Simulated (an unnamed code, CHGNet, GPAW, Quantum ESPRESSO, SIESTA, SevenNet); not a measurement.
## V/W superlattice along [001] (64 atoms): runs against a plane-wave reference

The cell holds 64 atoms: 32 V and 32 W. Its edges and angles: a = 6.195 Å, b = 6.195 Å, c = 24.789 Å, α = 90.0°, β = 90.0°, γ = 90.0°. Bcc lattice with in-plane constant 3.0975 Å; 4 periods of V and 4 of W along [001], 2 x 2 in-plane cells; the two parts stretched along z by 0.9633 and 1.0374; not relaxed, displaced by a Gaussian of 0.02 Å. Then every atom was moved at random, 0.03 Å r.m.s. a Cartesian component. Regions: V, 32 atoms (32 V); W, 32 atoms (32 W).

Geometry: as in the input.

The reference, a calculation:

```
method                 : Kohn-Sham DFT, PBE, SSSP efficiency 1.3.0 pseudopotentials, plane waves (Quantum ESPRESSO 7.5); sssp-pbe-1.3.0-efficiency, cutoffs 45/360 Ry, Γ point
r.m.s. force component : 0.4226 eV/Å
longest force          : 1.581 eV/Å
pressure               : 2.496 GPa
time                   : 17 min on 4 MPI ranks of Arm Neoverse V2, shared host
CPU time               : 70 min
```

**Question.** The same geometry is run in other programs. How far does each lie from the reference?
- CHGNet 0.3.0 potential (CHGNet 0.3.0; 1 thread)
- SIESTA PBE, DZP, shift 0.01 Ry, mesh 500 Ry (SIESTA 5.4.2; 4 MPI ranks)
- CHGNet r2SCAN potential (CHGNet r2SCAN; 1 thread)
- SevenNet 0 potential (SevenNet 0; 1 thread)

Differences are against the plane-wave reference, forces as r.m.s. over components; share is that over the reference's r.m.s. force, slope the least-squares factor from reference forces to these. Total energies of different programs have different zeros and aren't compared.

```csv
run,"Δ force, r.m.s. (meV/Å)",share (%),slope,Δ pressure (GPa),cores,CPU time,memory (GiB)
reference,-,-,-,-,4,70 min,4.0
CHGNet 0.3.0 potential,214,50.7,0.702,1.15,1,-,-
"SIESTA PBE, DZP, shift 0.01 Ry, mesh 500 Ry",80.4,19.0,1.141,0.0946,4,-,-
CHGNet r2SCAN potential,245,58.0,0.487,-2.10,1,-,-
SevenNet 0 potential,200,47.2,0.821,1.55,1,-,-
```

CPU time is summed over cores on a shared host, where runs went side by side, so it is rough. Memory under MPI is the largest rank's times the ranks.

The PBE run in local orbitals differs by 19 % (SIESTA PBE, DZP, shift 0.01 Ry, mesh 500 Ry); basis, grid and potentials can all enter. Machine-learned potentials differ by 47 % (SevenNet 0 potential) to 58 % (CHGNet r2SCAN potential); they were trained on other programs' data, some at another functional. Among those trained on PBE data the slope goes as low as 0.70, with a correlation of 0.86, so directions differ as well as sizes. SIESTA PBE, DZP, shift 0.01 Ry, mesh 500 Ry needed 72 SCF steps. SIESTA PBE, DZP, shift 0.01 Ry, mesh 500 Ry stiffens the forces by a factor of 1.14 while following their directions (correlation 0.994); the difference isn't even, but is largest on one element. Machine-learned potentials mimic data converged in k, so the reference's own k-point error enters their differences. The electronic-structure runs sample only Γ, in a cell whose shortest periodic width is 6 Å, which is coarse for a cell with partly filled levels.

[Logs are printed without paths, hosts, clocks, repeated set-up lines and the standing remarks that a program may print on its own settings, such as how far it seeks lower states.]

[Hosts, paths, dates, database ids (printed as entryN), source tags and the programs' standing remarks are cut or masked in the printed files.]
